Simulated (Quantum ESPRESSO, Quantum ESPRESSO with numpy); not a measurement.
# CdF2 (invented, CdI2 type): band edges, effective masses and transport, part 2 of 2

How do electrons and holes move in CdF2 (invented, CdI2 type)? Find the band edges, their curvature and the transport coefficients against doping.

Quantum ESPRESSO 7.5; DFT PBE, scalar-relativistic, plane waves, GBRV ultrasoft pseudopotentials.

So far. Step 6 (Bands along a path): On this path the gap is indirect, 3.25 eV, with the valence top at A and the conduction bottom at Γ. The least direct gap is 3.31 eV. Step 7 (Curvature at the band edges): The refined gap is 3.255 eV, within a few meV of the value on the ground-state mesh.

## 8. Transport from the interpolated bands (continued)

Rigid bands, constant relaxation time; rows that the mesh does not resolve are left out; y agrees with x. Transport, by row, the first 40 of 48 rows:

```csv
T (K),"doping (cm^-3, + holes)",mu - E_VBM (eV),S x (uV/K),S z (uV/K),sigma/tau x (1/(Ω m s)),sigma/tau z (1/(Ω m s)),kappa_e/tau x (W/(m K s)),kappa_e/tau z (W/(m K s)),S² sigma/tau x (W/(m K² s)),S² sigma/tau z (W/(m K² s)),"R_H, B along z (cm³/C)",Lorenz number (1e-8 V²/K²),conductivity mass (m_e),minority/majority carriers,mean S with tau ~ 1/DOS (uV/K)
300,-1.00e21,3.878,-17.7,-16,4.97e19,3.30e19,3.63e14,2.40e14,1.56e10,8.47e9,-0.00625,2.43,0.639,1.40e-65,-8
300,-3.00e20,3.55,-36.7,-35.5,1.64e19,1.15e19,1.17e14,8.19e13,2.20e10,1.45e10,-0.0208,2.38,0.574,1.50e-59,-21
300,-1.00e20,3.397,-72.3,-71.2,5.68e18,4.08e18,3.83e13,2.74e13,2.97e10,2.07e10,-0.0625,2.25,0.547,1.70e-56,-46.9
300,-3.00e19,3.311,-139.1,-137.8,1.74e18,1.27e18,1.07e13,7.70e12,3.37e10,2.41e10,-0.208,2.04,0.534,1.50e-54,-100.8
300,-1.00e19,3.265,-219.8,-219.2,5.86e17,4.27e17,3.38e12,2.43e12,2.83e10,2.05e10,-0.623,1.92,0.529,2.70e-53,-177.9
300,-3.00e18,3.228,-318.2,-317.7,1.76e17,1.28e17,9.90e11,7.13e11,1.78e10,1.30e10,-2.07,1.87,0.527,3.90e-52,-274.7
300,-1.00e18,3.197,-411.2,-410.8,5.88e16,4.28e16,3.28e11,2.36e11,9.94e9,7.23e9,-6.22,1.85,0.527,3.70e-51,-367.2
300,-1.00e17,3.137,-608.9,-608.5,5.88e15,4.29e15,3.26e10,2.35e10,2.18e9,1.59e9,-62.2,1.84,0.527,3.80e-49,-564.6
300,1.00e17,0.2551,1051,1058,8.25e14,1.65e14,3.18e9,8.02e8,9.12e8,1.85e8,50.9,1.31,4.66,3.90e-49,994.2
300,1.00e18,0.1956,852.6,859.8,8.25e15,1.65e15,3.18e10,8.02e9,6.00e9,1.22e9,5.09,1.31,4.66,3.90e-51,795.8
300,3.00e18,0.1672,757.9,765.2,2.48e16,4.95e15,9.54e10,2.41e10,1.42e10,2.90e9,1.7,1.31,4.66,4.30e-52,701.1
300,1.00e19,0.1361,654.2,661.5,8.25e16,1.65e16,3.18e11,8.02e10,3.53e10,7.22e9,0.509,1.32,4.66,3.90e-53,597.4
300,3.00e19,0.1076,559.6,566.9,2.47e17,4.94e16,9.53e11,2.40e11,7.74e10,1.59e10,0.17,1.32,4.66,4.30e-54,502.9
300,1.00e20,0.0762,456.1,463.6,8.21e17,1.64e17,3.17e12,8.00e11,1.71e11,3.53e10,0.051,1.32,4.68,3.80e-55,399.8
300,3.00e20,0.0471,362.3,370.2,2.44e18,4.88e17,9.44e12,2.39e12,3.20e11,6.69e10,0.017,1.32,4.72,4.10e-56,306.7
300,1.00e21,0.0137,261.4,270.5,7.87e18,1.57e18,3.07e13,7.84e12,5.38e11,1.15e11,0.00518,1.33,4.88,3.40e-57,208.7
600,-1.00e21,3.874,-34.9,-31.9,4.95e19,3.28e19,7.10e14,4.66e14,6.04e10,3.34e10,-0.00624,2.38,0.641,1.80e-32,-16.3
600,-3.00e20,3.542,-71.5,-69.4,1.62e19,1.14e19,2.20e14,1.52e14,8.30e10,5.47e10,-0.0208,2.25,0.579,3.80e-29,-44
600,-1.00e20,3.382,-130.1,-128.1,5.61e18,4.00e18,6.96e13,4.91e13,9.50e10,6.57e10,-0.0625,2.06,0.555,2.50e-27,-92.7
600,-3.00e19,3.278,-216.7,-214.8,1.71e18,1.23e18,1.98e13,1.41e13,8.03e10,5.68e10,-0.208,1.92,0.545,6.30e-26,-171.5
600,-1.00e19,3.209,-305.8,-304,5.74e17,4.14e17,6.46e12,4.59e12,5.36e10,3.82e10,-0.624,1.87,0.542,7.20e-25,-258.1
600,-3.00e18,3.142,-407.5,-405.7,1.72e17,1.24e17,1.92e12,1.36e12,2.86e10,2.05e10,-2.08,1.85,0.54,8.70e-24,-358.9
600,-1.00e18,3.084,-501.6,-499.8,5.75e16,4.15e16,6.39e11,4.54e11,1.45e10,1.04e10,-6.24,1.84,0.54,8.00e-23,-452.8
600,-1.00e17,2.964,-699.8,-698,5.75e15,4.15e15,6.38e10,4.53e10,2.82e9,2.02e9,-62.4,1.84,0.54,8.10e-21,-650.8
600,1.00e17,0.5725,1116,1151,5.33e14,1.26e14,3.03e9,1.19e9,6.64e8,1.66e8,71,1.01,7.1,8.10e-21,-
600,1.00e18,0.4534,917.8,952.3,5.33e15,1.26e15,3.03e10,1.19e10,4.49e9,1.14e9,7.1,1.01,7.1,8.10e-23,915.7
600,3.00e18,0.3966,823.1,857.7,1.60e16,3.76e15,9.08e10,3.58e10,1.08e10,2.77e9,2.37,1.01,7.1,9.00e-24,821
600,1.00e19,0.3343,719.4,753.9,5.33e16,1.26e16,3.03e11,1.19e11,2.76e10,7.13e9,0.71,1.01,7.1,8.10e-25,717.3
600,3.00e19,0.2775,624.7,659.3,1.60e17,3.76e16,9.07e11,3.58e11,6.23e10,1.64e10,0.237,1.01,7.1,9.00e-26,622.7
600,1.00e20,0.2151,521,555.6,5.32e17,1.25e17,3.02e12,1.19e12,1.44e11,3.87e10,0.0711,1.02,7.11,8.10e-27,519.3
600,3.00e20,0.1578,426.4,461.3,1.59e18,3.75e17,9.06e12,3.58e12,2.88e11,7.98e10,0.0238,1.02,7.15,8.90e-28,425.4
600,1.00e21,0.0938,322.9,358.7,5.20e18,1.24e18,3.01e13,1.19e13,5.42e11,1.59e11,0.00723,1.03,7.27,7.80e-29,324.5
900,-1.00e21,3.867,-52.1,-47.4,4.93e19,3.25e19,1.03e15,6.66e14,1.34e11,7.28e10,-0.00625,2.32,0.645,2.50e-21,-25
900,-3.00e20,3.529,-102.7,-99.5,1.61e19,1.12e19,3.10e14,2.11e14,1.69e11,1.11e11,-0.0208,2.13,0.586,6.50e-19,-66.5
900,-1.00e20,3.355,-173.3,-170.4,5.53e18,3.91e18,9.87e13,6.83e13,1.66e11,1.14e11,-0.0625,1.97,0.565,1.80e-17,-129.7
900,-3.00e19,3.228,-266.8,-264.1,1.68e18,1.20e18,2.87e13,1.99e13,1.20e11,8.35e10,-0.208,1.88,0.556,3.10e-16,-218.5
900,-1.00e19,3.132,-358.3,-355.7,5.62e17,4.02e17,9.44e12,6.58e12,7.22e10,5.08e10,-0.625,1.85,0.554,3.20e-15,-308.5
900,-3.00e18,3.035,-461,-458.3,1.69e17,1.21e17,2.82e12,1.96e12,3.59e10,2.54e10,-2.08,1.84,0.553,3.80e-14,-410.5
900,-1.00e18,2.949,-555.3,-552.6,5.63e16,4.03e16,9.39e11,6.54e11,1.74e10,1.23e10,-6.25,1.84,0.553,3.40e-13,-504.7
900,-1.00e17,2.77,-753.6,-750.9,5.64e15,4.03e15,9.38e10,6.54e10,3.20e9,2.27e9,-62.5,1.84,0.553,3.40e-11,-702.9
```

Mean of the diagonal. Seebeck coefficient against p-type doping:

```csv
p-type doping (cm^-3),300 K (μV/K),600 K (μV/K),900 K (μV/K)
1.0e17,1053,1128,1160
1.0e18,855,929,962
3.0e18,760,835,867
1.0e19,657,731,763
3.0e19,562,636,669
1.0e20,459,532,565
3.0e20,365,438,470
1.0e21,264,335,366
```

The density of states has structure finer than the step of the table below, so its rows give means over 0.2 eV, whole bins alone (the curve runs from -1.5 to 4.74 eV). Peaks (eV: height): -1.22: 6.59, -0.34: 9.69, -0.10: 17.9.

The density of states by energy, zero at the valence-band maximum; means over each step:

```csv
energy (eV),density of states (states/eV/cell)
-1.4,3.67
-1.2,4.87
-1.0,3.40
-0.8,2.59
-0.6,2.20
-0.4,6.90
-0.2,7.53
0.0,4.12
0.2,0
0.4,0
0.6,0
0.8,0
1.0,0
1.2,0
1.4,0
1.6,0
1.8,0
2.0,0
2.2,0
2.4,0
2.6,0
2.8,0
3.0,0
3.2,0.00470
3.4,0.0522
3.6,0.0878
3.8,0.123
4.0,0.154
4.2,0.194
4.4,0.235
4.6,0.301
```

Settings: bands on 18×18×10 points, 1877 star functions (5 a point), sums on 90×90×60; no shift of the gap.

The thermal density-of-states mass of electrons, 0.53 mₑ, agrees with 0.52 mₑ from the curvature and the valley count.

## 9. What came out

```yaml
gap: 3.255 eV, indirect
valence_band_maximum: A
conduction_band_minimum: Γ
electron_masses_m: 0.471, 0.471, 0.642
hole_masses_along_100_from_the_top_branch_down_m: 4.44, 0.989
hole_masses_along_001_from_the_top_branch_down_m: 12.4, 12.4
seebeck_coefficient_at_300_k_n_type_1e19_cm_minus3_x_y_z: -220, -220, -219 µV/K
seebeck_coefficient_at_300_k_p_type_1e19_cm_minus3_x_y_z: 654, 654, 662 µV/K
```

**Reading.** CdF2 (invented, CdI2 type) has an indirect gap of 3.25 eV at this level, from A to Γ, with conductivity masses of 0.52 mₑ (from the curvature) for electrons and 4.7 mₑ (thermal average) for holes. The valence top is 2-fold degenerate, so holes have several branches whose masses depend on direction. At 1e20 cm⁻³ and 300 K the power factor over τ is larger for holes, by a factor of 4.7; equal relaxation times are assumed, which favours heavy bands. Between 1e17 and 1e18 cm⁻³ the Seebeck coefficient of holes falls by 198 µV/K, the (k/e) ln 10 = 198 µV/K a decade of a non-degenerate gas. At 300 K and 1e18 cm⁻³ the holes give a Lorenz number of 1.31e-8 V²/K², against 1.86e-8 for one parabolic band: bands that are flat along one direction or narrow against kT pull it down (1.49e-8 in two dimensions). Holes this heavy tend to trap themselves as small polarons, for which band transport fails. Holes in wide-gap halides tend to trap themselves and hop, and such crystals are hard to dope, so the p-type rows are formal. Semilocal functionals usually give gaps that are too small, and light masses that are too light along with them. Spin–orbit coupling is left out, which can shift and split bands of the heavier elements. The structure was built on a prototype and is not known to exist; its stability against other structures was not tested.

Measured cost of this study's runs, whether or not they are used above (Quantum ESPRESSO's pw.x, PBE, CdF2, 3 atoms, cutoff 45 Ry), all on 4 MPI ranks of Arm Neoverse V1, shared host:

| run | k-mesh | dense mesh | runs | wall time |
| --- | --- | --- | --- | --- |
| SCF | 6×6×4 | – | 1 | 3.7 s |
| cell relaxation | 9×9×4 | – | 1 | 95 s |
| SCF | 9×9×4 | – | 1 | 7.9 s |
| states at fixed density | 18×18×10 | 18×18×10 | 1 | 45 s |
| bands at fixed density | – | – | 2 | 11 to 20 s each |

Each time is that of one step. Some steps read the files of earlier runs, which need not all be listed here.

[Launcher and loader lines and one remark on files are left out of these logs.]

[Logs are printed without paths, hosts, clocks, repeated set-up lines and the standing remarks that a program may print on its own settings, such as how far it seeks lower states.]

[Hosts, paths, dates, database ids (printed as entryN), source tags and the programs' standing remarks are cut or masked in the printed files.]
